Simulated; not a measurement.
# Stretching the Ni chain started as a zigzag, part 4 of 4

Does stretching change the magnetism or the channel count of the Ni chain started as a zigzag?

DFT PBE, plane waves, PAW; relaxation of a chain's period (the session's first sound run).

So far, conductance of the lead as this run defines it (G₀): step 4 (At a set period, period over the relaxed period 0.88 …) 4.59; step 10 (other starting moments, period over the relaxed period 1 …) 4.19; step 12 (other starting moments, period over the relaxed period 1.04 …) 3.40; step 14 (other starting moments, period over the relaxed period 1.08 …) 2.97; step 16 (other starting moments, period over the relaxed period 1.13 …) 2.82.

## Step 18: At a set period, period over the relaxed period 1.2, k-mesh 1×1×29

This step: DFT PBE, plane waves, PAW; channels and complex bands of a perfect chain.

The period is set to 1.2 times the relaxed one: the two rows can move towards or away from each other, so bond angles take up part of the strain.

input.yaml

```yaml
crystal:
  lattice:
    - [9.0, 0.0, 0.0]
    - [0.0, 7.5, 0.0]
    - [0.0, 0.0, 2.7690285734]
  atoms:
    - { symbol: Ni, position: [0.4017355334, 0.5, 0.0], spin: 0.93 }
    - { symbol: Ni, position: [0.5982644666, 0.5, 0.5], spin: 0.93 }
magnetization:
  spin_polarized: true
kpoints:
  mp_grid: { grid: [1, 1, 29] }
scf:
  occupations: { method: fermi_dirac, width: 0.05 }
hamiltonian:
  xc: pbe
output:
  transmission:
    e_range: [-2, 2]
    de: 0.035
    kmesh: [1, 1]
    reduced_basis: true
    leads: [[0, 0]]
  stress: true
```

Launch:

```console
> dft run input.yaml --threads 4 --pin off --max-ram 8192MiB --backend cpu --events-out ev --progress --plain --runs-dir out
```

Numbers of over 12 decimals in the logs are rounded to 6 here.

What it wrote:

```text
[...]
Crystal: 2 atoms, lattice volume = 186.909 Å³
Basis set: ecut = 420 eV, 3687 PW (Γ)
Bands: 23, of which v1, the nominal top of the filled ones, is band 18 counted from 1 (17 counted from 0)
Symmetry: 8 space group operations
[...]
k-points: 15 of 29
[...]
Starting moments: Σ|m| = 1.86 μB on 2 of 2 sites
[...]
--- Transmission ---
  basis      : 595 plane waves across, 4 finite elements along
  points     : 1, standing for a mesh of 1 x 1
[...]
crystal 0  : Ni2, at the sites [0, 0], period 2.7690 Å: whole cells are its period
[...]
filled         : 3.3 meV under the level at which it is neutral
    channels       : 2.000000e0 up, 3.000000e0 down
[...]
[key lines of the parts left out:]
SCF converged after 12 iterations
Magnetization: 1.9675 μB (18.9838 up, 17.0162 down)
Free energy (F): -11674.933078 eV
Fermi energy:    -1.531771 eV
P = ⅓ Tr σ = -1.1389 GPa (-11.389 kbar)
```

The job ended after 47 s (4 threads of Arm Neoverse V1, shared host; peak memory 0.65 GiB; 2.8 min of CPU time).

At the computed energy nearest the Fermi level there are 2 spin-up and 3 spin-down channels, and the thermal average gives 2.92 G₀. The change of length costs 0.472 eV a cell and leaves an absolute moment of 2.15 μB a cell.

For the conductance of the lead as this run defines it, step 12 gave 3.40 G₀; this run, with period over the relaxed period 1.2 and k-mesh 1×1×29, gives 2.92 G₀ (-14 %).

## Step 19: Strain along the wire, period over the relaxed period 1.3, k-mesh 1×1×27

This step: DFT PBE, plane waves, PAW; relaxation at a fixed period.

The period is set to 1.3 times the relaxed one and the atoms relax within it: the two rows can move towards or away from each other, so bond angles take up part of the strain.

The cell differs from the one that the last finished run ended in (c 2.769 → 3.000 Å).

input.yaml, the sections that differ from step 18:

```yaml
crystal:
  lattice:
    - [9.0, 0.0, 0.0]
    - [0.0, 7.5, 0.0]
    - [0.0, 0.0, 2.9997809545]
  atoms:
    - { symbol: Ni, position: [0.389108032, 0.5, 0.0], spin: 0.95 }
    - { symbol: Ni, position: [0.610891968, 0.5, 0.5], spin: 0.95 }
kpoints:
  mp_grid: { grid: [1, 1, 27] }
relax:
  max_steps: 40
# magnetization, scf, hamiltonian: as in step 18
# output: removed
```

What it wrote:

```text
[...]
Crystal: 2 atoms, lattice volume = 202.485 Å³
Basis set: ecut = 420 eV, 3913 PW (Γ), exchange–correlation on 128×108×48 points (8 copies of the dense FFT grid, shifted against one another)
Bands: 23, of which v1, the nominal top of the filled ones, is band 18 counted from 1 (17 counted from 0)
Symmetry: 8 space group operations
[...]
k-points: 14 of 27
[...]
--- Forces (eV/Å), atoms counted from 1 ---
  atom   1  Ni     0.00403604     0.00000000     0.00000000
  atom   2  Ni    -0.00403604     0.00000000     0.00000000
  max |Σ_I F_I| component: 0.00e0 eV/Å
--- Relaxed structure (5 steps of the walk, 5 accepted, 0 SCFs on fresh bases) ---
  F+E_penalty+E_count = -11674.66351283 eV   max|allowed force component| = 4.036e-3 eV/Å
  atoms:
    - { symbol: Ni, position: [0.409578, 0.5, 0.0] }
    - { symbol: Ni, position: [0.590422, 0.5, 0.5] }
[key lines of the parts left out:]
SCF converged after 5 iterations
Magnetization: 1.8331 μB (18.9165 up, 17.0835 down)
Free energy (F): -11674.663513 eV
Fermi energy:    -1.499950 eV
```

Elapsed: 11 s, on 4 threads; peak memory 0.53 GiB.

The relaxation ends 180 meV an atom lower, with a largest force component of 0.0040 eV/Å.

## Step 20: The series together

Times are for 4 threads of Arm Neoverse V1, shared host. The series side by side:

```csv
no.,period over the relaxed period,k-mesh,total moment (μB),absolute moment (μB),time,memory (GiB)
1,0.88,1×1×40,1.748,1.867,9.5 s,0.47
2,0.92,1×1×38,1.785,1.913,10 s,0.47
3,0.96,1×1×37,1.832,1.971,8.4 s,0.48
4,1,1×1×35,1.861,2.022,5 s,0.48
5,1.04,1×1×34,1.911,2.084,9.4 s,0.5
6,1.08,1×1×33,1.963,2.142,11 s,0.49
7,1.13,1×1×31,2.014,2.192,13 s,0.5
8,1.2,1×1×29,1.968,2.154,11 s,0.5
9,1.3,1×1×27,1.833,2.011,11 s,0.53
```

## Step 21: At a set period, period over the relaxed period 1.3, k-mesh 1×1×27

This step: DFT PBE, plane waves, PAW; channels and complex bands of a perfect chain.

The period is set to 1.3 times the relaxed one: the two rows can move towards or away from each other, so bond angles take up part of the strain.

input.yaml, the sections that differ from step 19:

```yaml
crystal:
  lattice:
    - [9.0, 0.0, 0.0]
    - [0.0, 7.5, 0.0]
    - [0.0, 0.0, 2.9997809545]
  atoms:
    - { symbol: Ni, position: [0.4095783096, 0.5, 0.0], spin: 0.89 }
    - { symbol: Ni, position: [0.5904216904, 0.5, 0.5], spin: 0.89 }
output:
  transmission:
    e_range: [-2, 2]
    de: 0.035
    kmesh: [1, 1]
    reduced_basis: true
    leads: [[0, 0]]
  stress: true
# magnetization, kpoints, scf, hamiltonian: as in step 19
# relax: removed
```

What it wrote:

```text
[...]
Crystal: 2 atoms, lattice volume = 202.485 Å³
Basis set: ecut = 420 eV, 3913 PW (Γ)
Bands: 23, of which v1, the nominal top of the filled ones, is band 18 counted from 1 (17 counted from 0)
Symmetry: 8 space group operations
[...]
k-points: 14 of 27
[...]
Starting moments: Σ|m| = 1.78 μB on 2 of 2 sites
[...]
--- Transmission ---
  basis      : 595 plane waves across, 4 finite elements along
  points     : 1, standing for a mesh of 1 x 1
[...]
crystal 0  : Ni2, at the sites [0, 0], period 2.9998 Å: whole cells are its period
[...]
filled         : 9.7 meV over the level at which it is neutral
    channels       : 2.000000e0 up, 2.000000e0 down
[...]
[key lines of the parts left out:]
SCF converged after 2 iterations
Magnetization: 1.8532 μB (18.9266 up, 17.0734 down)
Free energy (F): -11674.667380 eV
Fermi energy:    -1.503024 eV
P = ⅓ Tr σ = -0.6809 GPa (-6.809 kbar)
```

Elapsed: 1.8 min, on 4 threads; peak memory 0.67 GiB.

Open channels of the lead against energy, zero at the Fermi level:

```csv
energy (eV),spin up,spin down
-2.000,2,1
-1.790,2,1
-1.615,2,1
-1.405,3,2
-1.195,0,2
-0.985,2,3
-0.810,3,2
-0.600,2,0
-0.390,1,1
-0.215,1,2
-0.005,2,2
0.205,2,2
0.415,2,3
0.590,2,3
0.800,2,2
1.010,2,2
1.185,2,2
1.395,2,2
1.605,2,2
1.815,3,3
```

At the computed energy nearest the Fermi level there are 2 spin-up and 2 spin-down channels, and the thermal average gives 1.81 G₀. The change of length costs 0.731 eV a cell and leaves an absolute moment of 2.03 μB a cell.

## Step 22: Comparing the runs

Times are for 4 threads of Arm Neoverse V1, shared host. Results by setting:

```csv
no.,period over the relaxed period,conductance of the lead as this run defines it (G₀),absolute moment (μB),energy at zero smearing less the lowest (eV),time,memory (GiB)
1,0.88,4.586,1.867,0.5181,75 s,0.72
2,0.92,4.510,1.913,0.1985,74 s,0.7
3,0.96,4.480,1.971,0.04218,74 s,0.69
4,1,4.191,2.022,0,73 s,0.69
5,1.04,3.398,2.084,0.03466,71 s,0.67
6,1.08,2.966,2.142,0.1154,91 s,0.79
7,1.13,2.818,2.192,0.2515,84 s,0.77
8,1.2,2.919,2.154,0.4720,47 s,0.65
9,1.3,1.813,2.033,0.7314,1.8 min,0.67
```

## Step 23: Results

```
relaxed cell length              : 2.308 Å
conductance at period × 0.88     : 4.59 G₀
conductance at period × 1.0      : 4.19 G₀
conductance at period × 1.13     : 2.82 G₀
conductance at period × 1.3      : 1.81 G₀
absolute moment at period × 0.88 : 1.87 μB
absolute moment at period × 1.0  : 2.02 μB
absolute moment at period × 1.3  : 2.03 μB
```

In words: The conductance goes from 4.59 G₀ at the shortest period to 1.81 G₀ at the longest, while the magnetic state changes too. At the relaxed period it forms two rows 2.00 Å apart, with 2.31 Å between atoms of unlike rows and 2.31 Å along a row: a strip of triangles. Transport is coherent and elastic here: the atoms are frozen, so scattering by vibrations plays no part. No search over magnetic orders was made; another may lie lower.

[Logs are printed without paths, hosts, clocks, repeated set-up lines and the standing remarks that a program may print on its own settings, such as how far it seeks lower states.]

[Hosts, paths, dates, database ids (printed as entryN), source tags and the programs' standing remarks are cut or masked in the printed files.]
